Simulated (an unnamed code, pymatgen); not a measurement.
# What cell gives these lines?

Radiation: neutrons of λ = 1.909 Å. One phase. It contains Pt and Ti. Its calculated density is 8.43 g/cm³.

The pattern is calculated, not measured: kinematic powder neutron diffraction, constant wavelength, bound coherent scattering lengths of natural elements, Lorentz factor 1/(sin² θ cos θ), nuclear scattering alone (pymatgen; no thermal factor). Listed are lines of intensity 0.1 or more between 0° and 150°.

```
 2θ (°)   d (Å)      I
 31.353  3.5325   39.7
 36.361  3.0592   66.7
 52.367  2.1632    1.9
 62.317  1.8448   36.5
 65.424  1.7662   33.5
 77.221  1.5296    0.6
 85.689  1.4037   24.7
 88.482  1.3681   70.7
 99.683  1.2489    1.8
108.314  1.1775   29.0
123.890  1.0816    0.9
134.719  1.0342   51.1
138.790  1.0197  100.0
```

**Task.** Index the lines, give the cell and say what the absences tell of the space group.

Take 1/d² = (2 sin θ/λ)² for each line. The values are whole multiples N of one number, 0.026713 Å⁻², so the metric is cubic with N = h² + k² + l².

| 2θ (°) | 1/d² (Å⁻²) | N | hkl | a = d√N (Å) |
| --- | --- | --- | --- | --- |
| 31.353 | 0.08014 | 3 | 111 | 6.1185 |
| 36.361 | 0.10685 | 4 | 200 | 6.1184 |
| 52.367 | 0.21370 | 8 | 220 | 6.1184 |
| 62.317 | 0.29384 | 11 | 311 | 6.1184 |
| 65.424 | 0.32056 | 12 | 222 | 6.1184 |
| 77.221 | 0.42741 | 16 | 400 | 6.1184 |
| 85.689 | 0.50755 | 19 | 331 | 6.1184 |
| 88.482 | 0.53427 | 20 | 420 | 6.1184 |
| 99.683 | 0.64111 | 24 | 422 | 6.1184 |
| 108.314 | 0.72125 | 27 | 511, 333 | 6.1184 |
| 123.890 | 0.85482 | 32 | 440 | 6.1184 |
| 134.719 | 0.93496 | 35 | 531 | 6.1184 |
| 138.790 | 0.96167 | 36 | 442, 600 | 6.1184 |

Cell: a = 6.1184 Å; volume 229.0 Å³.

All indices obey h, k, l all odd or all even, so the lattice is face-centred (F). The space group sets no further condition on zones or rows. Absences alone leave F23, Fm-3, F432, F-43m and Fm-3m; intensities must choose among them.

The cell's mass is ρV/1.6605 = 1163 u, which 4 × Ti2Pt (290.82 u each) matches.

The structure behind the pattern is Ti2Pt in Fm-3m (no. 225):

```csv
site,atom,x,y,z
4a,Pt,0,0,0
8c,Ti,1/4,1/4,3/4
```

A made-up structure: cell and coordinates come from a PBE relaxation of a made-up starting structure.

Run times and hardware (Ti2Pt), all on 4 threads of Intel Xeon 6975P-C (Granite Rapids), shared host:

| program | run | level | atoms | k-mesh | cutoff | wall time |
| --- | --- | --- | --- | --- | --- | --- |
| pymatgen | neutron powder pattern | – | – | – | – | 1.1 s |
| unnamed code | cell relaxation | PBE | 3 | 8×8×8 | 420 eV | 3.5 s |

[Logs are printed without paths, hosts, clocks, repeated set-up lines and the standing remarks that a program may print on its own settings, such as how far it seeks lower states.]

[A formula made up here can match a known compound.]
